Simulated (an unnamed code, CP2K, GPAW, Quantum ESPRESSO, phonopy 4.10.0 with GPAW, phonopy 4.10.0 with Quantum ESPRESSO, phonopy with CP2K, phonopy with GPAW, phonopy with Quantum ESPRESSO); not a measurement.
# Bi (P-3m1): zone-centre modes from displaced atoms

Wanted: relaxed cell and Γ modes of Bi (P-3m1), from more than one program.

Method: DFT LDA, scalar-relativistic, plane waves, PseudoDojo norm-conserving pseudopotentials (first level), in Quantum ESPRESSO 7.5.

## (1) Set-up

The cell holds 2 atoms: 2 Bi. Cell: a = 4.330 Å, b = 4.330 Å, c = 20.000 Å, α = 90.0°, β = 90.0°, γ = 120.0°. Vacuum lies along c.

## (2) A first look

A cheap run with smearing and empty bands tells whether the crystal has a gap, which sets the smearing width and the k meshes later on.

This step: DFT LDA, scalar-relativistic, plane waves, PAW; PAW set soft_1 (unnamed code).

The input, input.yaml:

```yaml
crystal:
  lattice:
    - [4.33, 0.0, 0.0]
    - [-2.165, 3.74989, 0.0]
    - [0.0, 0.0, 20.0]
  atoms:
    - { symbol: Bi, position: [0.333333, 0.666667, 0.54325] }
    - { symbol: Bi, position: [0.666667, 0.333333, 0.45675] }
kpoints:
  mp_grid: { grid: [6, 6, 1] }
hamiltonian:
  xc: lda
  pseudopotentials: { kind: paw, paw: { folder: soft_1 }, xc_functional: pbe }
scf:
  occupations: { method: gaussian, width: 0.1 }
output:
  forces: true
  stress: true
  eigenvalues: true
```

Started as:

```console
> dft run input.yaml --threads 2 --pin off --max-ram 5120MiB --backend cpu --events-out ev --progress --plain --runs-dir out
```

Numbers of over 12 decimals in the logs are rounded to 6 here.

The program printed:

```text
Warning: the atoms were moved onto the symmetric positions of the space group found under crystal.symmetry.tolerance 1.0e-5 (fractional; no operation is sought that the atoms, as they stand in a round, miss by more than twice it, and no atom is moved by as much as it), and the run uses the moved positions. Before a round's move an operation carried an atom to 4.33e-6 Å from where it should land, the largest such dist [...]
Engine: dft, aarch64-unknown-linux-gnu
Pseudopotentials: kind: paw
Pseudopotential: Bi, paw, valence charge 15, recommended cutoff 420 eV (normal), soft_1/Bi.paw
Functional definition: SPW92
  exchange = slater_x
  correlation = pw_c
Crystal: 2 atoms, lattice volume = 324.740 Å³
Basis set: ecut = 420 eV, 6373 PW (Γ)
Bands: 19, of which v1, the nominal top of the filled ones, is band 15 counted from 1 (14 counted from 0)
Symmetry: 12 space group operations
[...]
E_ewald      = 3113.727239
  E_core_change = -0.009642  (= ΣΔE_core)
  E_smearing   = -0.000006  (= −TS)
  E_closure    = 0.000000  (closes the sum)
  Σ components = -24175.085035   (vs F -24175.085035, Δ=0.00e0)
--- Forces (eV/Å), atoms counted from 1 ---
  atom   1  Bi     0.00000000    -0.00000000    -0.51119896
  atom   2  Bi     0.00000000     0.00000000     0.51119896
  max |Σ_I F_I| component: 1.11e-16 eV/Å
--- Stress (GPa, compression-positive) ---
       -0.620447       0.000000      -0.000000
        0.000000      -0.620447       0.000000
       -0.000000       0.000000      -0.436476
  P = ⅓ Tr σ = -0.5591 GPa (-5.591 kbar)
--- Band table (eV; the first three rows and the last of 7) ---
  k-point 0: bands = [... 11 lower, -9.9922, -2.2484, -1.4316, -1.4316, -0.9189, 1.1000, 1.1000, 2.5441]
  k-point 1: bands = [... 11 lower, -10.0979, -3.1450, -2.2056, -1.9238, -0.2181, 0.9809, 1.4761, 2.8711]
  k-point 2: bands = [... 11 lower, -10.5572, -4.3037, -2.6440, -2.5964, -0.5097, 1.2026, 1.7262, 3.4384]
  k-point 6: bands = [... 11 lower, -11.6922, -4.6216, -3.4310, -3.4310, -0.1258, 1.5447, 1.5447, 4.6397]
[key lines of the parts left out:]
SCF converged after 7 iterations
Free energy (F): -24175.085035 eV
Fermi energy:    -1.168901 eV
```

It took 1.4 s on 2 threads of Arm Neoverse V1, shared host; peak memory 0.41 GiB; 2.5 s of CPU time.

Worked out from the results:

```
gap on the k-mesh : 0.5126 eV
area per atom     : 8.119 Å²
```

A gap of 0.51 eV opens on this mesh, so the crystal is taken as an insulator.

## (3) Relaxing the cell, Quantum ESPRESSO LDA

A level has its own equilibrium cell, which is sought here; levels that aren't relaxed below take the first one's cell. Plane waves with PseudoDojo NC potentials: the basis doesn't move with the atoms and converges with the cutoff.

This step: DFT LDA, scalar-relativistic, plane waves, PseudoDojo norm-conserving pseudopotentials (Quantum ESPRESSO 7.5).

The input, relax.py:

```python
import os
import numpy as np
from ase.io import read, write
from ase.calculators.espresso import Espresso, EspressoProfile
from ase.constraints import FixSymmetry
from ase.optimize import BFGS
from ase.filters import FrechetCellFilter

def calculator(label):
    return Espresso(profile=EspressoProfile(command='mpirun -n 2 pw.x -nk 2', pseudo_dir=os.path.abspath('pseudo')), directory=label,
                    pseudopotentials={'Bi': 'Bi.upf'}, kpts=(9, 9, 1),
                    input_data=dict(ecutwfc=73.0, ecutrho=292.0, occupations='smearing', smearing='gaussian', degauss=0.002, conv_thr=1e-10,
                                    mixing_beta=0.7, electron_maxstep=200, tprnfor=True, tstress=True))

atoms = read('POSCAR')
atoms.set_constraint(FixSymmetry(atoms, symprec=1e-3))
atoms.calc = calculator('relax')
opt = BFGS(FrechetCellFilter(atoms, mask=[1, 1, 0, 0, 0, 1]), trajectory='relax.traj')
if not opt.run(fmax=0.002, steps=80):
    raise RuntimeError('relaxation not converged')
print('cell', atoms.cell.cellpar().round(4), 'volume per atom', round(atoms.get_volume() / len(atoms), 4))
```

The input, POSCAR:

```
Bi
 1.0000000000000000
     4.3300000000000001    0.0000000000000000    0.0000000000000000
    -2.1650000000000000    3.7498900000000002    0.0000000000000000
     0.0000000000000000    0.0000000000000000   20.0000000000000000
 Bi 
   2
Direct
  0.3333330000000000  0.6666670000000000  0.5432500000000000
  0.6666670000000000  0.3333330000000000  0.4567500000000000
```

Started as:

```console
> python relax.py
```

The program printed:

```text
[clock times left out]
Step          Energy          fmax
BFGS:    0    -4457.768549        0.649995
BFGS:    1    -4457.784750        0.513418
BFGS:    2    -4457.804650        0.180676
BFGS:    3    -4457.805538        0.128903
BFGS:    4    -4457.807834        0.093873
BFGS:    5    -4457.808781        0.048570
BFGS:    6    -4457.808969        0.012334
BFGS:    7    -4457.808979        0.001492
cell [  4.2108   4.2108  20.      90.      90.     120.    ] volume per atom 153.5527
```

Hardware: 2 MPI ranks.

Step by step:

| step | energy less that of the first step (eV) | largest force (eV/Å) | volume (Å³) |
| --- | --- | --- | --- |
| 1 | 0.0000 | 0.4755 | 324.74 |
| 2 | -0.0162 | 0.3180 | 321.74 |
| 3 | -0.0361 | 0.1807 | 312.37 |
| 4 | -0.0370 | 0.1289 | 312.45 |
| 5 | -0.0393 | 0.0086 | 310.76 |
| 6 | -0.0402 | 0.0279 | 308.45 |
| 7 | -0.0404 | 0.0123 | 307.24 |
| 8 | -0.0404 | 0.0015 | 307.11 |

| cell as run | before | after | change |
| --- | --- | --- | --- |
| a (Å) | 4.330 | 4.211 | -2.8 % |
| b (Å) | 4.330 | 4.211 | -2.8 % |

The relaxed structure:

```cif
data_structure
_symmetry_space_group_name_H-M 'P 1'
_symmetry_Int_Tables_number 1
_cell_length_a 4.2108
_cell_length_b 4.2108
_cell_length_c 20.0000
_cell_angle_alpha 90.000
_cell_angle_beta 90.000
_cell_angle_gamma 120.000
_cell_volume 307.11
loop_
_atom_site_label
_atom_site_type_symbol
_atom_site_fract_x
_atom_site_fract_y
_atom_site_fract_z
_atom_site_occupancy
Bi1 Bi 0.33333 0.66667 0.54292 1
Bi2 Bi 0.66667 0.33333 0.45708 1
```

Numbers from this step:

```yaml
area_per_atom: 7.678 Å²
```

The cutoff is raised for this step, since the stress converges more slowly than the forces and a low one would shrink the cell.

## (4) Forces on displaced atoms, Quantum ESPRESSO LDA (own cell)

At the zone centre all cells move alike, so single atoms of the unit cell are moved, by 0.02 Å along the few directions that symmetry leaves unlike. In this tall cell the chosen directions point almost along c, so the in-plane shifts are only some thousandths of an Å and the in-plane and shear modes carry more noise.

The input, forces.py:

```python
import os
import numpy as np
from ase.io import read, write
from ase.calculators.espresso import Espresso, EspressoProfile
from glob import glob

def calculator(label):
    return Espresso(profile=EspressoProfile(command='mpirun -n 2 pw.x -nk 2', pseudo_dir=os.path.abspath('pseudo')), directory=label,
                    pseudopotentials={'Bi': 'Bi.upf'}, kpts=(9, 9, 1),
                    input_data=dict(ecutwfc=62.0, ecutrho=248.0, occupations='smearing', smearing='gaussian', degauss=0.002, conv_thr=1e-10,
                                    mixing_beta=0.7, electron_maxstep=200, tprnfor=True, tstress=False))

forces = []
for name in sorted(glob('POSCAR-*')):
    atoms = read(name, format='vasp')
    atoms.calc = calculator(name.replace('POSCAR', 'disp'))
    forces.append(atoms.get_forces())
    print(name, 'energy', round(atoms.get_potential_energy(), 6), 'eV  largest force', round(float(abs(forces[-1]).max()), 5), 'eV/A', flush=True)
np.save('forces.npy', np.array(forces))
```

The input, POSCAR:

```
Bi
 1.0000000000000000
     4.2107880127301867    0.0000000000000000    0.0000000000000000
    -2.1053940063650933    3.6466493889753337    0.0000000000000000
     0.0000000000000000    0.0000000000000000   20.0000000000000000
 Bi 
   2
Direct
  0.3333333333333334  0.6666666666666666  0.5429244000000000
  0.6666666666666666  0.3333333333333334  0.4570756000000000
```

The input, displace.py:

```python
import phonopy
from phonopy.interface.calculator import read_crystal_structure, write_supercells_with_displacements

cell, info = read_crystal_structure('POSCAR', interface_mode='vasp')
ph = phonopy.Phonopy(cell, supercell_matrix=[1, 1, 1], primitive_matrix='P')
ph.generate_displacements(distance=0.02)
write_supercells_with_displacements('vasp', ph.supercell, ph.supercells_with_displacements)
ph.save('phonopy_disp.yaml')
print(len(ph.supercells_with_displacements), 'displaced supercells of', len(ph.supercell), 'atoms')
```

Started as:

```console
> python displace.py
> python forces.py
```

The program printed:

```text
POSCAR-001 energy -4457.801921 eV  largest force 0.16273 eV/A
POSCAR-002 energy -4457.801955 eV  largest force 0.16339 eV/A
```

The largest force component is 0.16 eV/Å.

## (5) From forces to phonons, Quantum ESPRESSO LDA (own cell)

Forces over shifts give the constants, symmetry fills in the rest, and the drift of the forces is removed so that the acoustic modes vanish at Γ.

The input, phonons.py:

```python
import numpy as np
import phonopy

ph = phonopy.load('phonopy_disp.yaml', produce_fc=False, is_nac=False)
f = np.load('forces.npy')
ph.forces = f - f.mean(axis=1, keepdims=True)
ph.produce_force_constants()
ph.symmetrize_force_constants()
ph.run_qpoints([[0, 0, 0]])
print('THz', np.round(ph.qpoints.frequencies[0], 3))
ph.set_irreps([0, 0, 0], degeneracy_tolerance=0.05)
ph.show_irreps()
```

Started as:

```console
> python phonons.py
```

The program printed:

```text
THz [-0.     0.     0.     3.563  3.563  4.414]

-------------------------------
  Irreducible representations
-------------------------------
q-point: [0. 0. 0.]
Point group: -3m
Point group at q-point: -3m

Original rotation matrices:

     1         2         3         4         5         6
 --------  --------  --------  --------  --------  --------
  1  0  0  -1  0  0   0 -1  0   0  1  0  -1  1  0   1 -1  0
  0  1  0   0 -1  0   1 -1  0  -1  1  0  -1  0  0   1  0  0
  0  0  1   0  0 -1   0  0  1   0  0 -1   0  0  1   0  0 -1

     7         8         9        10        11        12
 --------  --------  --------  --------  --------  --------
  0  1  0   0 -1  0   1 -1  0  -1  1  0  -1  0  0   1  0  0
  1  0  0  -1  0  0   0 -1  0   0  1  0  -1  1  0   1 -1  0
  0  0 -1   0  0  1   0  0 -1   0  0  1   0  0 -1   0  0  1

Transformation matrix:

 1.000 -0.000  0.000
 0.000  1.000  0.000
 0.000  0.000  1.000

Rotation matrices after transformation matrix:

     E         i        C3        S6        C3        S6
 --------  --------  --------  --------  --------  --------
  1  0  0  -1  0  0   0 -1  0   0  1  0  -1  1  0   1 -1  0
  0  1  0   0 -1  0   1 -1  0  -1  1  0  -1  0  0   1  0  0
  0  0  1   0  0 -1   0  0  1   0  0 -1   0  0  1   0  0 -1

    C2'       sgd       C2'       sgd       C2'       sgd
 --------  --------  --------  --------  --------  --------
  0  1  0   0 -1  0   1 -1  0  -1  1  0  -1  0  0   1  0  0
  1  0  0  -1  0  0   0 -1  0   0  1  0  -1  1  0   1 -1  0
  0  0 -1   0  0  1   0  0 -1   0  0  1   0  0 -1   0  0  1

Character table:

  1 (  -0.000): Not found. Try adjusting tolerance value in IRREPS.
    ( 3,   0.0) ( 3, 180.0) ( 0,   0.0) ( 0,   0.0) ( 0,   0.0) ( 0,   0.0)
    ( 1, 180.0) ( 1,   0.0) ( 1, 180.0) ( 1,   0.0) ( 1, 180.0) ( 1,   0.0)

  4 (   3.563): Eg
    ( 2,   0.0) ( 2,   0.0) ( 1, 180.0) ( 1, 180.0) ( 1, 180.0) ( 1, 180.0)
    ( 0,   0.0) ( 0,   0.0) ( 0,   0.0) ( 0,   0.0) ( 0,   0.0) ( 0,   0.0)

  6 (   4.414): A1g
    ( 1,   0.0) ( 1,   0.0) ( 1,   0.0) ( 1,   0.0) ( 1,   0.0) ( 1,   0.0)
    ( 1,   0.0) ( 1,   0.0) ( 1,   0.0) ( 1,   0.0) ( 1,   0.0) ( 1,   0.0)
```

Worked out from the results:

```yaml
highest_optical_zone_centre_mode_no_lo_to_term: 147.2 cm⁻¹
lowest_optical_zone_centre_mode: 118.9 cm⁻¹
```

No LO-TO term; unit eigenvectors of the mass-weighted matrix. Modes at Γ:

| mode | frequency (cm⁻¹) |
| --- | --- |
| 1 | 0.0 |
| 2 | 0.0 |
| 3 | 0.0 |
| 4 | 118.9 |
| 5 | 118.9 |
| 6 | 147.2 |

Displacements in mode 4 (118.9 cm⁻¹), the largest set to 1:
```
Bi1  0.00  1.00  0.00
Bi2  0.00 -1.00  0.00
```

Displacements in mode 6 (147.2 cm⁻¹), the largest set to 1:
```
Bi1  0.00  0.00 -1.00
Bi2  0.00  0.00  1.00
```

The lowest optical mode at Γ lies at 119 cm⁻¹.

## (6) Relaxing the cell, GPAW LDA

A level has its own equilibrium cell, which is sought here; levels that aren't relaxed below take the first one's cell. Plane waves don't move with the atoms and converge with the cutoff; the PAW setups add fixed atomic parts.

This step: DFT LDA, scalar-relativistic, plane waves, GPAW PAW setups (GPAW 26.7.0).

The input, relax.py:

```python
import os
import numpy as np
from ase.io import read, write
from gpaw import GPAW, PW, FermiDirac
from ase.constraints import FixSymmetry
from ase.optimize import BFGS
from ase.filters import FrechetCellFilter

def calculator(label):
    return GPAW(mode=PW(650), xc='LDA', kpts={'size': (9, 9, 1), 'gamma': True}, occupations=FermiDirac(0.01),
                convergence={'forces': 1e-4, 'density': 1e-7}, maxiter=200, txt=label + '.txt')

atoms = read('POSCAR')
atoms.set_constraint(FixSymmetry(atoms, symprec=1e-3))
atoms.calc = calculator('relax')
opt = BFGS(FrechetCellFilter(atoms, mask=[1, 1, 0, 0, 0, 1]), trajectory='relax.traj')
if not opt.run(fmax=0.002, steps=80):
    raise RuntimeError('relaxation not converged')
print('cell', atoms.cell.cellpar().round(4), 'volume per atom', round(atoms.get_volume() / len(atoms), 4))
```

POSCAR is that of step 4.

Started as:

```console
> mpirun -n 2 gpaw python relax.py
```

The program printed:

```text
[clock times left out]
Step          Energy          fmax
BFGS:    0      -10.289341        0.061894
BFGS:    1      -10.289455        0.048007
BFGS:    2      -10.289571        0.017867
BFGS:    3      -10.289578        0.017185
BFGS:    4      -10.289593        0.003171
BFGS:    5      -10.289593        0.000374
cell [  4.1991   4.1991  20.      90.      90.     120.    ] volume per atom 152.6985
cell [  4.1991   4.1991  20.      90.      90.     120.    ] volume per atom 152.6985
```

Hardware: 2 MPI ranks.

Relaxation path:

| step | energy less that of the first step (eV) | largest force (eV/Å) | volume (Å³) |
| --- | --- | --- | --- |
| 1 | 0.0000 | 0.0346 | 307.11 |
| 2 | -0.0001 | 0.0197 | 306.83 |
| 3 | -0.0002 | 0.0179 | 306.04 |
| 4 | -0.0002 | 0.0172 | 305.94 |
| 5 | -0.0003 | 0.0032 | 305.40 |
| 6 | -0.0003 | 0.0003 | 305.40 |

| cell as run | before | after | change |
| --- | --- | --- | --- |
| a (Å) | 4.211 | 4.199 | -0.3 % |
| b (Å) | 4.211 | 4.199 | -0.3 % |

The relaxed structure:

```
Bi
1.0
     4.19906    0.00000    0.00000
    -2.09953    3.63649    0.00000
     0.00000    0.00000   20.00000
Bi
2
Direct
  0.33333 0.66667 0.54294
  0.66667 0.33333 0.45706
```

Numbers from this step:

* area per atom: 7.635 Å²

The cutoff is raised for this step, since the stress converges more slowly than the forces and a low one would shrink the cell.

## (7) Forces on displaced atoms, GPAW LDA (own cell)

In this tall cell the chosen directions point almost along c, so the in-plane shifts are only some thousandths of an Å and the in-plane and shear modes carry more noise.

The input, forces.py:

```python
import os
import numpy as np
from ase.io import read, write
from gpaw import GPAW, PW, FermiDirac
from glob import glob
from ase.parallel import parprint, world

def calculator(label):
    return GPAW(mode=PW(500), xc='LDA', kpts={'size': (9, 9, 1), 'gamma': True}, occupations=FermiDirac(0.01),
                convergence={'forces': 1e-4, 'density': 1e-7}, maxiter=200, txt=label + '.txt')

forces = []
for name in sorted(glob('POSCAR-*')):
    atoms = read(name, format='vasp')
    atoms.calc = calculator(name.replace('POSCAR', 'disp'))
    forces.append(atoms.get_forces())
    parprint(name, 'energy', round(atoms.get_potential_energy(), 6), 'eV  largest force', round(float(abs(forces[-1]).max()), 5), 'eV/A', flush=True)
if world.rank == 0:
    np.save('forces.npy', np.array(forces))
```

The input, POSCAR:

```
Bi
 1.0000000000000000
     4.1990603047211641    0.0000000000000000    0.0000000000000000
    -2.0995301273605818    3.6364929103451100    0.0000000000000000
     0.0000000000000000    0.0000000000000000   20.0000000000000000
 Bi 
   2
Direct
  0.3333333333333333  0.6666666666666666  0.5429430000000001
  0.6666666666666666  0.3333333333333333  0.4570570000000000
```

displace.py is that of step 4.

Started as:

```console
> python displace.py
> mpirun -n 2 gpaw python forces.py
```

The program printed:

```text
POSCAR-001 energy -10.281265 eV  largest force 0.16424 eV/A
POSCAR-002 energy -10.28124 eV  largest force 0.16803 eV/A
```

Worked out from the results:

* net force left over, by displaced cell: 2.10e-4, 2.30e-4 eV/Å

The largest force component is 0.17 eV/Å.

## (8) Force constants by phonopy, GPAW LDA (own cell)

phonons.py is that of step 5.

Started as:

```console
> python phonons.py
```

The program printed:

```text
THz [-0.    -0.     0.     3.569  3.569  4.454]

-------------------------------
  Irreducible representations
-------------------------------
q-point: [0. 0. 0.]
Point group: -3m
Point group at q-point: -3m

Original rotation matrices:

     1         2         3         4         5         6
 --------  --------  --------  --------  --------  --------
  1  0  0  -1  0  0   0 -1  0   0  1  0  -1  1  0   1 -1  0
  0  1  0   0 -1  0   1 -1  0  -1  1  0  -1  0  0   1  0  0
  0  0  1   0  0 -1   0  0  1   0  0 -1   0  0  1   0  0 -1

     7         8         9        10        11        12
 --------  --------  --------  --------  --------  --------
  0  1  0   0 -1  0   1 -1  0  -1  1  0  -1  0  0   1  0  0
  1  0  0  -1  0  0   0 -1  0   0  1  0  -1  1  0   1 -1  0
  0  0 -1   0  0  1   0  0 -1   0  0  1   0  0 -1   0  0  1

Transformation matrix:

 1.000  0.000  0.000
 0.000  1.000  0.000
 0.000  0.000  1.000

Rotation matrices after transformation matrix:

     E         i        C3        S6        C3        S6
 --------  --------  --------  --------  --------  --------
  1  0  0  -1  0  0   0 -1  0   0  1  0  -1  1  0   1 -1  0
  0  1  0   0 -1  0   1 -1  0  -1  1  0  -1  0  0   1  0  0
  0  0  1   0  0 -1   0  0  1   0  0 -1   0  0  1   0  0 -1

    C2'       sgd       C2'       sgd       C2'       sgd
 --------  --------  --------  --------  --------  --------
  0  1  0   0 -1  0   1 -1  0  -1  1  0  -1  0  0   1  0  0
  1  0  0  -1  0  0   0 -1  0   0  1  0  -1  1  0   1 -1  0
  0  0 -1   0  0  1   0  0 -1   0  0  1   0  0 -1   0  0  1

Character table:

  1 (  -0.000): Not found. Try adjusting tolerance value in IRREPS.
    ( 3,   0.0) ( 3, 180.0) ( 0,   0.0) ( 0,   0.0) ( 0,   0.0) ( 0,   0.0)
    ( 1, 180.0) ( 1,   0.0) ( 1, 180.0) ( 1,   0.0) ( 1, 180.0) ( 1,   0.0)

  4 (   3.569): Eg
    ( 2,   0.0) ( 2,   0.0) ( 1, 180.0) ( 1, 180.0) ( 1, 180.0) ( 1, 180.0)
    ( 0,   0.0) ( 0,   0.0) ( 0,   0.0) ( 0,   0.0) ( 0,   0.0) ( 0,   0.0)

  6 (   4.454): A1g
    ( 1,   0.0) ( 1,   0.0) ( 1,   0.0) ( 1,   0.0) ( 1,   0.0) ( 1,   0.0)
    ( 1,   0.0) ( 1,   0.0) ( 1,   0.0) ( 1,   0.0) ( 1,   0.0) ( 1,   0.0)
```

Worked out from the results:

| Item | Value |
| --- | --- |
| highest optical zone-centre mode (no LO-TO term) | 148.6 cm⁻¹ |
| lowest optical zone-centre mode | 119.0 cm⁻¹ |

No LO-TO term; unit eigenvectors of the mass-weighted matrix. Modes at Γ:

| mode | frequency (cm⁻¹) |
| --- | --- |
| 1 | 0.0 |
| 2 | 0.0 |
| 3 | 0.0 |
| 4 | 119.0 |
| 5 | 119.0 |
| 6 | 148.6 |

The highest optical mode goes from 147.2 cm⁻¹ in the first level to 148.6 cm⁻¹, in a cell 0.6 % smaller.

## (9) Side by side: Quantum ESPRESSO LDA PseudoDojo 62 (own cell) and GPAW LDA 500 (own cell)

Modes are matched by rank at each shared wavevector, so modes of unlike symmetry can be paired where their order differs.

Worked out from the results:

```
root-mean-square difference : 0.78 cm⁻¹
largest difference          : 1.32 cm⁻¹
```

Mode numbers are those of the first run; the acoustic modes at Γ are left out. Frequencies side by side, by row:

| q (reciprocal lattice) | mode | Quantum ESPRESSO LDA PseudoDojo 62 (own cell) (cm⁻¹) | GPAW LDA 500 (own cell) (cm⁻¹) |
| --- | --- | --- | --- |
| 0 0 0 | 4 | 118.9 | 119 |
| 0 0 0 | 5 | 118.9 | 119 |
| 0 0 0 | 6 | 147.2 | 148.6 |

The largest difference on the solved modes is 1.32 cm⁻¹, 0.90 % of the first level's highest frequency.

(Continued in part 2 of 2.)

[Host names and launcher messages were left out of these logs when they were recorded.]

[Logs are printed without paths, hosts, clocks, repeated set-up lines and the standing remarks that a program may print on its own settings, such as how far it seeks lower states.]

[Hosts, paths, dates, database ids (printed as entryN), source tags and the programs' standing remarks are cut or masked in the printed files.]
